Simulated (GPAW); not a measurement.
# CrSe2 (2H monolayer): G0W0 on several meshes in GPAW

Aim: the GW shift of CrSe2 (2H monolayer) against the k mesh.

Program: GPAW 26.7.0. Level of theory: PBE and many-body steps on it, plane waves. Results are calculated unless marked as measured.

## Step 1: Starting point

The cell holds 3 atoms: 1 Cr and 2 Se. Cell: a = 3.210 Å, b = 3.210 Å, c = 14.300 Å, α = 90.0°, β = 90.0°, γ = 120.0°. Vacuum lies along c.

As a file:

```cif
data_structure
_symmetry_space_group_name_H-M 'P 1'
_symmetry_Int_Tables_number 1
_cell_length_a 3.2103
_cell_length_b 3.2103
_cell_length_c 14.3000
_cell_angle_alpha 90.000
_cell_angle_beta 90.000
_cell_angle_gamma 120.000
_cell_volume 127.63
loop_
_atom_site_label
_atom_site_type_symbol
_atom_site_fract_x
_atom_site_fract_y
_atom_site_fract_z
_atom_site_occupancy
Cr1 Cr 0.33333 0.66667 0.50000 1
Se2 Se 0.66667 0.33333 0.60999 1
Se3 Se 0.66667 0.33333 0.39001 1
```

The structure was relaxed with PBE. The runs that relaxed it are not among those shown.

## Step 2: Empty states on the mesh, 12×12×1 mesh, 217 bands

This step: GPAW 26.7.0; DFT, PBE, plane waves, PAW.

The sums over transitions need many empty states on a uniform mesh; this step solves for them.

Contents of run.py:

```python
import json
import numpy as np
from gpaw.mpi import world
from gpaw import GPAW

calc = GPAW('gs.gpw').fixed_density(kpts={'size': (12, 12, 1), 'gamma': True},
    parallel={'domain': 1, 'band': 1},
    txt='nscf.txt')
calc.diagonalize_full_hamiltonian(nbands=217)
calc.write('full.gpw', mode='all')
res = {}
kpts = calc.get_ibz_k_points()
res['kpts'] = kpts
res['eigenvalues'] = [calc.get_eigenvalues(kpt=k) for k in range(len(kpts))]
res['n_electrons'] = calc.get_number_of_electrons()

if world.rank == 0:
    with open('result.json', 'w') as f:
        json.dump(res, f, default=lambda x: x.tolist())
```

Launch:

```console
$ mpirun -n 4 gpaw python run.py
```

Numbers of over 12 decimals in the logs are rounded to 6 here.

Log:

```text
Diagonalizing LCAO Hamiltonian
Converting LCAO to pw mode
convergence criteria:
- Maximum integral of absolute [eigenst]ate change: 4e-08 eV^2 / valence electron
maximum number of iterations: 100

SCF iterations
|iter     |     time |      energy | eigst |  dens |
|iter:   1|  |             | +0.26 |       |
|iter:   2|  |             | -1.52 |       |
|iter:   3|  |             | -2.39 |       |
[...]
|iter:  14|  |             | -7.07 |       |
|iter:  15|  |             | -7.23 |       |
|iter:  16|  |             | -7.45c|       |
SCF steps: 16
  __  _  _
 | _ |_)|_||  |
 |__||  | ||/\| - 26.7.0

Input parameters:
  mode=PW(ecut=450.000000),
  convergence={'density': 1e-06, 'bands': -3},
  gpts=array([16, 16, 70]),
  kpts=MonkhorstPack(size=(12, 12, 1), gamma=True),
  maxiter=100,
  nbands=16,
  occupations=Occupations(name='fermi-dirac', width=0.001, fixmagmom=False),
  parallel={'domain': 1, 'band': 1},
  xc=XC(name='PBE')
Matrix size: 2821x2821
# Writing to full.gpw (mode='all')
  [... matrices ...]

timing:  # [seconds]
  Total: 93.433  # ━━━━━━━━━━━━━━━━━━━━━━━━━━━━━━━━━━━━━━━━━━━━━━━━━━━━━━━━━━
```

The job ended after 100 s (4 MPI ranks of Arm Neoverse V1, shared host; peak memory 3.3 GiB; 6.7 min of CPU time).

This step gave:

```
gap                                                           : 0.7412 eV
k of the valence top                                          : 0.3333, 0.3333, 0
k of the conduction bottom                                    : 0.3333, 0.3333, 0
least direct gap                                              : 0.7412 eV
k points computed                                             : 19
lowest point of the top converged band, above the valence top : 75.6645 eV
```

On this mesh the gap is 0.741 eV.

## Step 3: 12×12×1

G0W0 replaces the xc potential by the self-energy, built once from these orbitals. Only a window of levels is corrected, while the sums run over the empty bands that the input names.

This step: G0W0 on PBE, plane waves, PAW.

Contents of run.py:

```python
import json
import numpy as np
from gpaw.mpi import world
from gpaw.response.g0w0 import G0W0

gw = G0W0('full.gpw',
    filename='gw',
    kpts=[0, 9],
    bands=(7, 11),
    ecut=48,
    nbands=96,
    truncation='2D',
    integrate_gamma='sphere',
    q0_correction=True,
    frequencies={'type': 'nonlinear', 'domega0': 0.15, 'omega2': 15.0},
    eta=0.1,
    nblocksmax=True)
gw.calculate()
res = {mode: {k: v for k, v in r.items() if k != 'sigma_eskwn'}
       for mode, r in gw.all_results.items()}

if world.rank == 0:
    with open('result.json', 'w') as f:
        json.dump(res, f, default=lambda x: x.tolist())
```

Launch:

```console
$ mpirun -n 4 gpaw python run.py
```

Log:

```text
Using integrator: PointIntegrator
NonLinearFrequencyDescriptor(from 0.000 to 57.370 eV, 149 points)
Nonperiodic BCs:  [False False  True]
Using integrator: PointIntegrator
NonLinearFrequencyDescriptor(from 0.000 to 57.370 eV, 149 points)
Nonperiodic BCs:  [False False  True]
Applying analytical 2D correction to W:
    Evaluating Gamma point contribution to W on a 15x15x1 grid
  ___  _ _ _
 |   || | | |
 | | || | | |
 |__ ||_____|
 |___|

BZ k-points: Symmetries present (total): 12

  [... matrices ...]
144 k-points: 12 x 12 x 1 Monkhorst-Pack grid + [1/24,1/24,0.000000]
19 k-points in the irreducible part of the Brillouin zone
       k-points in crystal coordinates                weights
   0:    -0.00000000   -0.00000000    0.00000000          1/144
   1:     0.08333333   -0.00000000    0.00000000          6/144
   2:     0.16666667   -0.08333333    0.00000000          6/144
   3:     0.16666667   -0.00000000    0.00000000          6/144
   4:     0.25000000   -0.08333333    0.00000000         12/144
   5:     0.25000000   -0.00000000    0.00000000          6/144
   6:     0.33333333   -0.16666667    0.00000000          6/144
   7:     0.33333333   -0.08333333    0.00000000         12/144
   8:     0.33333333   -0.00000000    0.00000000          6/144
   9:     0.33333333    0.33333333    0.00000000          2/144
          ...
  18:     0.50000000    0.50000000    0.00000000          3/144

Distributing spins, k-points and bands (1 x 2 x 4) over 1 process
Number of blocks: 4

Quasi particle states:
k-points (IBZ indices): [0, 9]
Band range: (7, 11)
  [... matrices ...]
Computational parameters:
Plane wave cut-off: 48 eV
Number of bands: 96
Coulomb cutoff: 2D
Broadening: 0.1 eV

fxc modes: GW
Kernel: RPA
Using full-frequency real axis integration
Summing all q:

Calculating screened Coulomb potential
2D Coulomb truncation
NonLinearFrequencyDescriptor(from 0.000 to 57.370 eV, 149 points)
Removing empty qpoint cache files...

Calculating chi0 body with:
    Ground state adapter containing:
    Number of spins: 1
    Number of kpoints: 144
    Number of irreducible kpoints: 19
    Number of completely occupied states: 9
    Number of partially occupied states: 9
    Occupied states memory: 2.4609375 M / cpu

    Linear response parametrization:
    q_c: [-2.0816681711721685e-17, -2.0816681711721685e-17, 0.0]
    Number of frequency points: 149
    Planewave cutoff: 48.0
    Number of bands: 96
    Number of planewaves: 95
    Broadening (eta): 0.1
    comm.size: 4
    kncomm.size: 1
    blockcomm.size: 4

    Memory estimate of potentially large arrays:
        chi0_wGG: 5.129719 M / cpu
Integrating chi0 body.

Symmetries of q_c:
    Direct symmetries (Uq -> q): 12
    Indirect symmetries (TUq -> q): 12
In total 24 allowed symmetries.

  [... matrices ...]
19 groups of equivalent kpoints. 86.805556% reduction.

Integral kind: spectral function
Integrating chi0 head and wings.

Symmetries of q_c:
    Direct symmetries (Uq -> q): 12
    Indirect symmetries (TUq -> q): 12
In total 24 allowed symmetries.

  [... matrices ...]
19 groups of equivalent kpoints. 86.805556% reduction.

Integral kind: spectral function wings

Calculating chi0 body with:
    Ground state adapter containing:
    Number of spins: 1
    Number of kpoints: 144
    Number of irreducible kpoints: 19
    Number of completely occupied states: 9
    Number of partially occupied states: 9
[... the further q-points ...]

Results:
f:      Occupation numbers
eps:     KS-eigenvalues [eV]
vxc:     KS vxc [eV]
exx:     Exact exchange [eV]
sigma:   Self-energies [eV]
dsigma:  Self-energy derivatives
Z:       Renormalization factors
qp:      QP-energies [eV]

k-point 0 (0): (-0.000, -0.000, 0.000)                GW
band       f     eps     vxc     exx   sigma  dsigma       Z      qp
                                                                   GW
   7   1.000  -0.593 -22.803 -23.349   1.361  -0.528   0.654  -0.059
   8   1.000   0.072 -22.564 -22.920   1.065  -0.575   0.635   0.522
   9   0.000   3.084 -19.606 -14.880  -3.381  -0.538   0.650   3.958
  10   0.000   3.084 -19.606 -14.880  -3.381  -0.538   0.650   3.958

k-point 1 (9): (0.333, 0.333, 0.000)                GW
band       f     eps     vxc     exx   sigma  dsigma       Z      qp
                                                                   GW
   7   1.000  -1.344 -19.037 -21.216   2.495  -0.557   0.642  -1.141
   8   1.000   0.260 -24.005 -23.444   0.370  -0.579   0.633   0.849
   9   0.000   1.001 -25.434 -20.519  -3.176  -0.622   0.616   2.073
  10   0.000   1.963 -22.984 -17.380  -3.926  -0.549   0.645   3.047
```

Run time: 2.5 min. Hardware: 4 MPI ranks; peak memory 2 GiB.

This step gave:

```
G0W0 gap on the points computed              : 1.224 eV
least direct G0W0 gap on the computed points : 1.224 eV
Z at the valence top                         : 0.6331
Z at the conduction bottom                   : 0.6163
starting gap on the mesh                     : 0.7412 eV
k of the valence top                         : 0.3333, 0.3333, 0
k of the conduction bottom                   : 0.3333, 0.3333, 0
```

The gap on the mesh goes from 0.74 eV to 1.22 eV, a correction of +0.48 eV.

## Step 4: Empty states on the mesh, 9×9×1 mesh, 106 bands

This step: DFT, PBE, plane waves, PAW.

Contents of run.py:

```python
import json
import numpy as np
from gpaw.mpi import world
from gpaw import GPAW

calc = GPAW('gs.gpw').fixed_density(kpts={'size': (9, 9, 1), 'gamma': True},
    nbands=123,
    convergence={'bands': 106},
    txt='nscf.txt')
calc.write('full.gpw', mode='all')
res = {}
kpts = calc.get_ibz_k_points()
res['kpts'] = kpts
res['eigenvalues'] = [calc.get_eigenvalues(kpt=k) for k in range(len(kpts))]
res['n_electrons'] = calc.get_number_of_electrons()

if world.rank == 0:
    with open('result.json', 'w') as f:
        json.dump(res, f, default=lambda x: x.tolist())
```

Launch:

```console
$ mpirun -n 4 gpaw python run.py
```

Log:

```text
Diagonalizing LCAO Hamiltonian
Converting LCAO to pw mode
convergence criteria:
- Maximum integral of absolute [eigenst]ate change: 4e-08 eV^2 / valence electron
maximum number of iterations: 100

SCF iterations
|iter     |     time |      energy | eigst |  dens |
|iter:   1|  |             | +4.17 |       |
|iter:   2|  |             | +3.03 |       |
|iter:   3|  |             | +2.11 |       |
[...]
|iter:  12|  |             | -6.76 |       |
|iter:  13|  |             | -7.24 |       |
|iter:  14|  |             | -7.70c|       |
SCF steps: 14
  __  _  _
 | _ |_)|_||  |
 |__||  | ||/\| - 26.7.0

Input parameters:
  mode=PW(ecut=450.000000),
  convergence={'bands': 106},
  gpts=array([16, 16, 70]),
  kpts=MonkhorstPack(size=(9, 9, 1), gamma=True),
  maxiter=100,
  nbands=123,
  occupations=Occupations(name='fermi-dirac', width=0.001, fixmagmom=False),
  parallel={},
  xc=XC(name='PBE')
# Writing to full.gpw (mode='all')
  [... matrices ...]

timing:  # [seconds]
  Total: 0.051  # ━━━━━━━━━━━━━━━━━━━━━━━━━━━━━━━━━━━━━━━━━━━━━━━━━━━━━━━━━━━
```

Run time: 26 s. Hardware: 4 MPI ranks; peak memory 0.82 GiB.

This step gave:

```yaml
gap: 0.7412 eV
k_of_the_valence_top: 0.3333, 0.3333, 0
k_of_the_conduction_bottom: 0.3333, 0.3333, 0
least_direct_gap: 0.7412 eV
k_points_computed: 12
lowest_point_of_the_top_converged_band_above_the_valence_top: 44.72 eV
```

On this mesh the gap is 0.741 eV.

## Step 5: 9×9×1

This step: G0W0 on PBE, plane waves, PAW.

Contents of run.py:

```python
import json
import numpy as np
from gpaw.mpi import world
from gpaw.response.g0w0 import G0W0

gw = G0W0('full.gpw',
    filename='gw',
    kpts=[0, 6],
    bands=(7, 11),
    ecut=48,
    nbands=96,
    truncation='2D',
    integrate_gamma='sphere',
    q0_correction=True,
    frequencies={'type': 'nonlinear', 'domega0': 0.15, 'omega2': 15.0},
    eta=0.1,
    nblocksmax=True)
gw.calculate()
res = {mode: {k: v for k, v in r.items() if k != 'sigma_eskwn'}
       for mode, r in gw.all_results.items()}

if world.rank == 0:
    with open('result.json', 'w') as f:
        json.dump(res, f, default=lambda x: x.tolist())
```

Launch:

```console
$ mpirun -n 4 gpaw python run.py
```

Log:

```text
Using integrator: PointIntegrator
NonLinearFrequencyDescriptor(from 0.000 to 57.370 eV, 149 points)
Nonperiodic BCs:  [False False  True]
Using integrator: PointIntegrator
NonLinearFrequencyDescriptor(from 0.000 to 57.370 eV, 149 points)
Nonperiodic BCs:  [False False  True]
Applying analytical 2D correction to W:
    Evaluating Gamma point contribution to W on a 19x19x1 grid
  ___  _ _ _
 |   || | | |
 | | || | | |
 |__ ||_____|
 |___|

BZ k-points: Symmetries present (total): 12

  [... matrices ...]
81 k-points: 9 x 9 x 1 Monkhorst-Pack grid
12 k-points in the irreducible part of the Brillouin zone
       k-points in crystal coordinates                weights
   0:     0.00000000    0.00000000    0.00000000          1/81
   1:     0.11111111    0.00000000    0.00000000          6/81
   2:     0.22222222   -0.11111111    0.00000000          6/81
[...]
9:     0.44444444    0.00000000    0.00000000          6/81
          ...
  11:     0.44444444    0.44444444    0.00000000          6/81

Distributing spins, k-points and bands (1 x 2 x 4) over 1 process
Number of blocks: 4

Quasi particle states:
k-points (IBZ indices): [0, 6]
Band range: (7, 11)
  [... matrices ...]
Computational parameters:
Plane wave cut-off: 48 eV
Number of bands: 96
Coulomb cutoff: 2D
Broadening: 0.1 eV

fxc modes: GW
Kernel: RPA
Using full-frequency real axis integration
Summing all q:

Calculating screened Coulomb potential
2D Coulomb truncation
NonLinearFrequencyDescriptor(from 0.000 to 57.370 eV, 149 points)
Removing empty qpoint cache files...

Calculating chi0 body with:
    Ground state adapter containing:
    Number of spins: 1
    Number of kpoints: 81
    Number of irreducible kpoints: 12
    Number of completely occupied states: 9
[...]
q_c: [0.0, 0.0, 0.0]
    Number of frequency points: 149
    Planewave cutoff: 48.0
    Number of bands: 96
    Number of planewaves: 95
    Broadening (eta): 0.1
    comm.size: 4
    kncomm.size: 1
    blockcomm.size: 4

    Memory estimate of potentially large arrays:
        chi0_wGG: 5.129719 M / cpu
Integrating chi0 body.

Symmetries of q_c:
    Direct symmetries (Uq -> q): 12
    Indirect symmetries (TUq -> q): 12
In total 24 allowed symmetries.

  [... matrices ...]
12 groups of equivalent kpoints. 85.185185% reduction.

Integral kind: spectral function
Integrating chi0 head and wings.

Symmetries of q_c:
    Direct symmetries (Uq -> q): 12
    Indirect symmetries (TUq -> q): 12
In total 24 allowed symmetries.

  [... matrices ...]
12 groups of equivalent kpoints. 85.185185% reduction.

Integral kind: spectral function wings

Calculating chi0 body with:
    Ground state adapter containing:
    Number of spins: 1
    Number of kpoints: 81
    Number of irreducible kpoints: 12
    Number of completely occupied states: 9
    Number of partially occupied states: 9
    Occupied states memory: 2.4609375 M / cpu

[... the further q-points ...]

Results:
f:      Occupation numbers
eps:     KS-eigenvalues [eV]
vxc:     KS vxc [eV]
exx:     Exact exchange [eV]
sigma:   Self-energies [eV]
dsigma:  Self-energy derivatives
Z:       Renormalization factors
qp:      QP-energies [eV]

k-point 0 (0): (0.000, 0.000, 0.000)                GW
band       f     eps     vxc     exx   sigma  dsigma       Z      qp
                                                                   GW
   7   1.000  -0.593 -22.803 -23.350   1.333  -0.519   0.658  -0.075
   8   1.000   0.072 -22.564 -22.920   1.039  -0.568   0.638   0.508
   9   0.000   3.084 -19.606 -14.880  -3.352  -0.539   0.650   3.976
[...]
k-point 1 (6): (0.333, 0.333, 0.000)                GW
band       f     eps     vxc     exx   sigma  dsigma       Z      qp
                                                                   GW
[...]
9   0.000   1.001 -25.434 -20.509  -3.166  -0.620   0.617   2.087
  10   0.000   1.963 -22.984 -17.380  -3.898  -0.545   0.647   3.067
```

Elapsed: 59 s, on 4 MPI ranks; peak memory 1.5 GiB; 3.9 min of CPU time.

This step gave:

| Item | Value |
| --- | --- |
| G0W0 gap on the points computed | 1.246 eV |
| least direct G0W0 gap on the computed points | 1.246 eV |
| Z at the valence top | 0.6363 |
| Z at the conduction bottom | 0.6174 |
| starting gap on the mesh | 0.7412 eV |
| k of the valence top | 0.3333, 0.3333, 0 |
| k of the conduction bottom | 0.3333, 0.3333, 0 |

Against G0W0 in GPAW (12×12×1 mesh, 96 bands, screening to 48 eV, full frequency, Hilbert transform), the gap moves by +0.022 eV.

## Step 6: Side by side

Times are wall times on 4 MPI ranks of Arm Neoverse V1, shared host, good to a factor of about two.

| run | mesh | bands | screening cutoff (eV) | DFT gap (eV) | gap on the mesh (eV) | direct (eV) | time |
| --- | --- | --- | --- | --- | --- | --- | --- |
| 12×12×1 | 12×12×1 | 96 | 48 | 0.741 | 1.224 | 1.224 | 2.5 min |
| 9×9×1 | 9×9×1 | 96 | 48 | 0.741 | 1.246 | 1.246 | 59 s |

## Step 7: Summary of results

```json
{"12×12×1": "1.224 eV", "9×9×1": "1.246 eV", "known limits": "not at the basis limit; no spin polarisation; d states lean on the start; no spin-orbit coupling"}
```

**Reading.** 9×9×1: +0.022 eV against 12×12×1. Bands and cutoff are finite, so the gap is not at the basis limit. The miss can reach some tenths of an eV and take either sign; the mesh is an error of its own. These stock PAW sets were not made for GW; the filled d or f shell of Se lies in the frozen core, which bears on start and correction. In the G0W0 runs levels were corrected at 2 k points alone, so a gap called «on the mesh» is the least over those, and an edge elsewhere would be missed. The runs have no spin polarisation. For a closed low-spin shell that is the natural state; where a d or f shell is open it is a constraint, and the gap is then not the crystal's own. With d states at the gap, one-shot GW leans hard on its start. The many-body steps are scalar-relativistic: spin-orbit coupling is not in them.

[Paths, hosts, dates, memory and timing lines, banners, echoed tables and standing remarks are left out of the program output.]

[Logs are printed without paths, hosts, clocks, repeated set-up lines and the standing remarks that a program may print on its own settings, such as how far it seeks lower states.]

[Runs of the session that timed out or met a known fault of the program may be left out.]

[Hosts, paths, dates, database ids (printed as entryN), source tags and the programs' standing remarks are cut or masked in the printed files.]
